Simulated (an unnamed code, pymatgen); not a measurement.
# What cell gives these lines?

Radiation: Cu Kα1 X-rays, λ = 1.54056 Å. One phase. Its formula is BeCd3. Its calculated density is 7.71 g/cm³.

Simulated with pymatgen: kinematic powder X-ray diffraction, neutral independent atoms without anomalous dispersion, Lorentz-polarisation factor of an unpolarised beam without monochromator; no thermal factor. Listed are lines of intensity 0.1 or more between 10° and 90°.

```tsv
2θ (°)	d (Å)	I
17.993	4.9260	10.3
24.607	3.6148	37.5
31.429	2.8440	12.8
33.658	2.6606	37.0
36.449	2.4630	22.2
38.422	2.3409	3.1
40.317	2.2352	100.0
46.714	1.9429	8.3
48.877	1.8618	2.5
50.451	1.8074	16.9
51.993	1.7574	8.0
54.977	1.6688	4.0
55.954	1.6420	2.4
60.657	1.5254	2.5
64.711	1.4393	23.2
65.597	1.4220	14.8
66.907	1.3973	2.7
68.639	1.3662	0.5
70.766	1.3303	3.9
71.196	1.3233	3.5
73.708	1.2843	0.4
73.711	1.2842	2.7
75.788	1.2541	19.4
77.436	1.2315	2.3
78.661	1.2153	0.7
79.472	1.2050	1.6
79.885	1.1998	12.6
82.310	1.1705	3.9
85.939	1.1301	0.2
87.140	1.1176	3.5
88.343	1.1054	2.4
```

**Task.** Index the lines, give the cell and say what the absences tell of the space group.

The lines index on hexagonal axes, where 1/d² = 4(h² + hk + k²)/(3a²) + l²/c². Least squares over the listed lines gives 4/(3a²) = 0.041211 and 1/c² = 0.035318 Å⁻².

| 2θ (°) | 1/d² obs | hkl | 1/d² calc |
| --- | --- | --- | --- |
| 17.993 | 0.04121 | 100 | 0.04121 |
| 24.607 | 0.07653 | 101 | 0.07653 |
| 31.429 | 0.12363 | 110 | 0.12363 |
| 33.658 | 0.14127 | 002 | 0.14127 |
| 36.449 | 0.16484 | 200 | 0.16485 |
| 38.422 | 0.18248 | 102 | 0.18248 |
| 40.317 | 0.20016 | 201 | 0.20016 |
| 46.714 | 0.26491 | 112 | 0.26491 |
| 48.877 | 0.28847 | 210 | 0.28848 |
| 50.451 | 0.30612 | 202 | 0.30612 |
| 51.993 | 0.32380 | 211 | 0.32380 |
| 54.977 | 0.35907 | 103 | 0.35907 |
| 55.954 | 0.37091 | 300 | 0.37090 |
| 60.657 | 0.42975 | 212 | 0.42975 |
| 64.711 | 0.48271 | 203 | 0.48271 |
| 65.597 | 0.49454 | 220 | 0.49454 |
| 66.907 | 0.51217 | 302 | 0.51217 |
| 68.639 | 0.53575 | 310 | 0.53575 |

(The table shows the first 18 lines; the rest index alike.) Cell: a = 5.6880 Å, c = 5.3211 Å; volume 149.1 Å³.

In the true structure no condition holds for general hkl: the lattice is primitive. Further conditions: hhl: l=2n (conditions on zones mark glide planes, those on rows screw axes). Absences alone leave P31c, P-31c, P6_3mc, P-62c and P6_3/mmc; intensities must choose among them.

Z = ρV/(1.6605 M) = 7.71 × 149.1/(1.6605 × 346.25) = 2.00, so Z = 2.

Structure used (BeCd3, P6_3/mmc (no. 194)):

| site | atom | x | y | z |
| --- | --- | --- | --- | --- |
| 6h | Cd | 0.1684 | 0.3369 | 1/4 |
| 2d | Be | 1/3 | 2/3 | 3/4 |

A made-up structure: cell and coordinates come from a r2SCAN relaxation of a made-up starting structure.

Run times and hardware (BeCd3), all on 4 threads of AMD EPYC 9B45 (Zen 5), shared host:

| program | run | level | atoms | k-mesh | cutoff | wall time |
| --- | --- | --- | --- | --- | --- | --- |
| pymatgen | X-ray powder pattern | – | – | – | – | 0.84 s |
| unnamed code | cell relaxation | r2SCAN | 8 | 5×5×6 | 500 eV | 23 s |

[Logs are printed without paths, hosts, clocks, repeated set-up lines and the standing remarks that a program may print on its own settings, such as how far it seeks lower states.]

[A formula made up here can match a known compound.]
